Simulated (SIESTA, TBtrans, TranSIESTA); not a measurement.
# Green-function transport: 3 W atoms in a Li chain (relaxed at zero bias, lead layers held), part 3 of 6

Aim: the current through 3 W atoms in a Li chain (relaxed at zero bias, lead layers held) as the bias grows, with the potential solved under bias. The current runs along the third cell vector; the first and last atoms are layers of the leads.

SIESTA 5.4.2, TranSIESTA 5.4.2 and TBtrans 5.4.2; PBE, numerical atomic orbitals (DZP), PseudoDojo norm-conserving files converted to PSML; Green functions with half-infinite leads (the session's first sound run).

So far. Step 3 (One principal layer of the lead): SIESTA lists orbital radii in bohr. The longest on the lead's atoms, 8.99 bohr, is 4.76 Å, so two such orbitals overlap up to 9.51 Å; the nearest atoms of layers two apart are 11.80 Å apart. The projectors of the pseudopotentials let the Hamiltonian reach a little farther than the overlap. Step 4 (The junction at zero bias, case first run): The open region is not held to a fixed charge; it ends 0.029 electron over neutrality, which is small.

### 5. Transmission at zero bias, case first run

This step: PBE, numerical atomic orbitals (DZP), PseudoDojo norm-conserving files converted to PSML; open system by non-equilibrium Green functions (TBtrans 5.4.2).

T(E) comes from the Green function of the saved Hamiltonian with both leads attached, energy by energy.

Contents of TBT.fdf:

```
TS.Voltage 0 eV
%block TBT.k
  1 0 0 0.0
  0 1 0 0.0
  0 0 1 0.0
%endblock TBT.k
%block TBT.Contour.line
  from -2.0125 eV to 2.0125 eV
  delta 0.025 eV
  method mid-rule
%endblock TBT.Contour.line
TBT.T.Bulk true
TBT.DOS.Gf true
TBT.T.Eig 3
TBT.Elecs.Eta 0.0001 eV
TBT.DOS.A true
TBT.Current.Orb true
%include DEV.fdf
```

The run is started by

```
OMP_NUM_THREADS=1 mpirun -n 4 tbtrans TBT.fdf > main.tbt0.out
```

What it wrote:

```text
[set-up: chosen lines alone; mixer, timer, moment and ruler lines and repeats of a warning are left out throughout]
                           *  WELCOME TO TBtrans  *
reinit: Reading from file TBT.fdf
reinit: System Label: DEV
tbt: Number of transport k-points = 1
tbt: Electronic temperature (reference)             =  300.0000 K
tbt: No applied bias
tbt:           >> Electrodes <<
tbt: >> Left
tbt:   Chemical shift                               =    0.000000 eV
tbt:   Electronic temperature                       =  300.000000 K
tbt:   Electrode self-energy imaginary Eta          =  0.1000E-03 eV
tbt: >> Right
tbt:   Chemical shift                               =    0.000000 eV
tbt:   Electronic temperature                       =  300.000000 K
tbt:   Electrode self-energy imaginary Eta          =  0.1000E-03 eV
ts:              >> TBtrans contour <<
 Left principal cell is perfect!
 Right principal cell is perfect!
Region (7): [A]-device
  [ 4 -- 10 ]
  [ 1 -- 3 ]
  [ 4 -- 5 ]
  [ 11 -- 13 ]
  [ 9 -- 10 ]
Region (2): [TRI] device region
tbt: [memory] sum of electrode and sparse: 396.668 kB
tbt: Estimated file size of DEV.TBT.nc: 3.815 MB
[...]
Currents (ensure entire Fermi function window):
Left -> Right, V [V] / I [A]:  0.00000     V /  0.00000     A
Left -> Right, V [V] / P [W]:  0.00000     V /  0.00000     W
```

Elapsed: 0.68 s, on 4 MPI ranks of Arm Neoverse V2, shared host; peak memory 0.19 GiB.

Numbers from this step:

```yaml
transmission_at_the_fermi_level: 0.07557
open_channels_of_the_lead: 0.9995
conductance: 0.1488 G₀
thermopower: 16.46 μV/K
```

One spin; set to 0 where a lead has no channel. Table of transmission by energy, zero at the Fermi level:

energy (eV), transmission and a bar:
```
   -2.000       0.00 
   -1.900       0.00 
   -1.800       0.00 
   -1.700       0.00 
   -1.600       0.00 
   -1.500       0.00 
   -1.400       0.00 
   -1.300       0.00 
   -1.200       0.00 
   -1.100       0.00 
   -1.000       0.00 
   -0.900       0.00 
   -0.800       0.00 
   -0.700       0.02 
   -0.600       0.07 #
   -0.500       0.14 ##
   -0.400       0.23 ####
   -0.300       0.33 #####
   -0.200       0.39 ######
   -0.175       0.40 ######
   -0.100       0.37 #####
    0.000       0.08 #
    0.100       0.61 #########
    0.200       0.92 ##############
    0.250       0.92 ##############
    0.300       0.91 ##############
    0.400       0.83 ############
    0.500       0.69 ##########
    0.600       0.54 ########
    0.700       0.39 ######
    0.800       0.28 ####
    0.900       0.20 ###
    1.000       0.14 ##
    1.100       0.10 #
    1.200       0.07 #
    1.300       0.04 #
    1.400       0.02 
    1.500       0.29 ####
    1.600       1.90 ############################
    1.650       2.00 ##############################
    1.700       1.95 #############################
    1.800       1.60 ########################
    1.900       1.17 ##################
    2.000       0.80 ############
```

Mulliken DOS an atom, one spin over height of the atomic layer and energy from the Fermi level.

log10 of the mean of each cell in states/eV. Values, 12 rows by 7 columns:
```
-0.4 -0.1 -0.2 -0.3 -0.2 -0.1 -0.4
-0.1 -0.2 -0.5 -0.6 -0.5 -0.2 -0.1
-0.4 -0.7 -1.1 -1.0 -1.1 -0.7 -0.4
-0.5 -0.6 -0.9 -0.9 -0.9 -0.6 -0.5
-0.7 -0.5 -0.7 -0.7 -0.7 -0.5 -0.7
-0.7 -0.4  0.0 -0.7  0.0 -0.4 -0.7
-0.4 -0.3 -0.4 -0.9 -0.4 -0.3 -0.4
-0.2 -0.4 -1.1 -1.2 -1.1 -0.4 -0.2
-1.1 -1.4 -2.5 -2.5 -2.5 -1.4 -1.1
-4.9 -5.3 -4.7 -4.8 -4.7 -5.3 -4.9
-4.9 -4.9 -4.6 -4.7 -4.6 -4.9 -4.9
-2.8 -1.5 -1.2 -1.6 -1.2 -1.5 -2.8
```
Columns: height of the atomic layer (Å) from 10.2 to 25.8 (not evenly spaced); rows upwards: energy from the Fermi level (eV) from -2 to 2.

One spin. Table of open channels of the lead by energy, zero at the Fermi level:

energy (eV), open channels of the lead and a bar:
```
   -0.800       0.00 
   -0.700       1.00 ##########
   -0.600       1.00 ##########
   -0.500       1.00 ##########
   -0.400       1.00 ##########
   -0.300       1.00 ##########
   -0.200       1.00 ##########
   -0.100       1.00 ##########
    0.000       1.00 ##########
    0.100       1.00 ##########
    0.200       1.00 ##########
    0.300       1.00 ##########
    0.400       1.00 ##########
    0.500       1.00 ##########
    0.600       1.00 ##########
    0.700       1.00 ##########
    0.800       1.00 ##########
    0.900       1.00 ##########
    1.000       1.00 ##########
    1.100       1.00 ##########
    1.200       1.00 ##########
    1.300       1.00 ##########
    1.400       1.00 ##########
    1.500       2.99 ##############################
    1.600       2.00 ####################
    1.700       2.00 ####################
    1.800       2.00 ####################
    1.900       2.00 ####################
    2.000       2.00 ####################
```

The density of states, device has structure finer than the step of the table below, so its rows give means over 0.1 eV, whole bins alone (the curve runs from -2 to 2 eV). Peaks (eV: height): -1.80: 1.76, 0.05: 6.50, 1.62: 5.96.

One spin; device region. Density of states, device against energy, zero at the Fermi level; means over each step:

energy (eV), density of states, device (states/eV) and a bar:
```
     -1.9       0.00 
     -1.8       0.44 ##
     -1.7       0.00 
     -1.6       0.00 
     -1.5       0.00 
     -1.4       0.00 
     -1.3       0.00 
     -1.2       0.00 
     -1.1       0.00 
     -1.0       0.00 
     -0.9       0.00 
     -0.8       0.00 
     -0.7       1.34 #######
     -0.6       2.18 ###########
     -0.5       2.34 ############
     -0.4       2.31 ############
     -0.3       2.26 ############
     -0.2       2.29 ############
     -0.1       2.68 ##############
      0.0       4.81 #########################
      0.1       4.85 #########################
      0.2       2.49 #############
      0.3       1.97 ##########
      0.4       1.80 #########
      0.5       1.71 #########
      0.6       1.62 ########
      0.7       1.54 ########
      0.8       1.49 ########
      0.9       1.45 #######
      1.0       1.43 #######
      1.1       1.43 #######
      1.2       1.43 #######
      1.3       1.41 #######
      1.4       1.37 #######
      1.5       3.19 ################
      1.6       5.82 ##############################
      1.7       5.53 ############################
      1.8       4.53 #######################
      1.9       3.57 ##################
```

The eigenchannel transmission by energy, zero at the Fermi level:

```
energy (eV)  channel 1  channel 2  channel 3
     -2.000    1.3e-13    9.5e-18    6.9e-18
     -1.800     1.7e-9    8.2e-18    7.4e-18
     -1.600    2.1e-13    1.0e-17    8.7e-18
     -1.400    2.1e-13    1.4e-17    1.4e-17
     -1.200    5.9e-13    2.4e-17    2.3e-17
     -1.000    4.7e-12    5.2e-17    5.2e-17
     -0.800    5.5e-10    1.7e-16    1.7e-16
     -0.600     0.0726    1.8e-15    1.8e-15
     -0.400      0.234    4.0e-15    4.0e-15
     -0.200      0.392    3.9e-15    6.7e-16
      0.000     0.0756    3.7e-13    4.9e-16
      0.200      0.915    1.5e-14    6.6e-16
      0.400      0.829    5.1e-15    1.4e-15
      0.600      0.535    5.1e-15    5.1e-15
      0.800      0.278    3.2e-14    3.2e-14
      1.000      0.139    4.3e-13    4.3e-13
      1.200     0.0665    2.2e-11    2.2e-11
      1.400     0.0222     4.7e-7     4.7e-7
      1.600      0.948      0.948    2.5e-10
      1.800      0.801      0.801    3.8e-13
      2.000      0.399      0.399    2.5e-12
```

The conductance is 0.149 G0. That is a thermal mean; T at the Fermi level itself gives 0.0756 G0. By hand: With G0 = 2e²/h = 77.48 µS, G = 0.149 × 77.48 µS = 11.5 µS, a resistance of 86.8 kΩ. The shot noise follows from the channels: F = ΣT(1 − T)/ΣT = 0.0699 / 0.0756 = 0.92.

(Continued in part 4 of 6.)

[Logs are printed without paths, hosts, clocks, repeated set-up lines and the standing remarks that a program may print on its own settings, such as how far it seeks lower states.]

[Hosts, paths, dates, database ids (printed as entryN), source tags and the programs' standing remarks are cut or masked in the printed files.]

[The hand estimate by Mott's formula is printed only where it lies within 25 % of the full integral.]
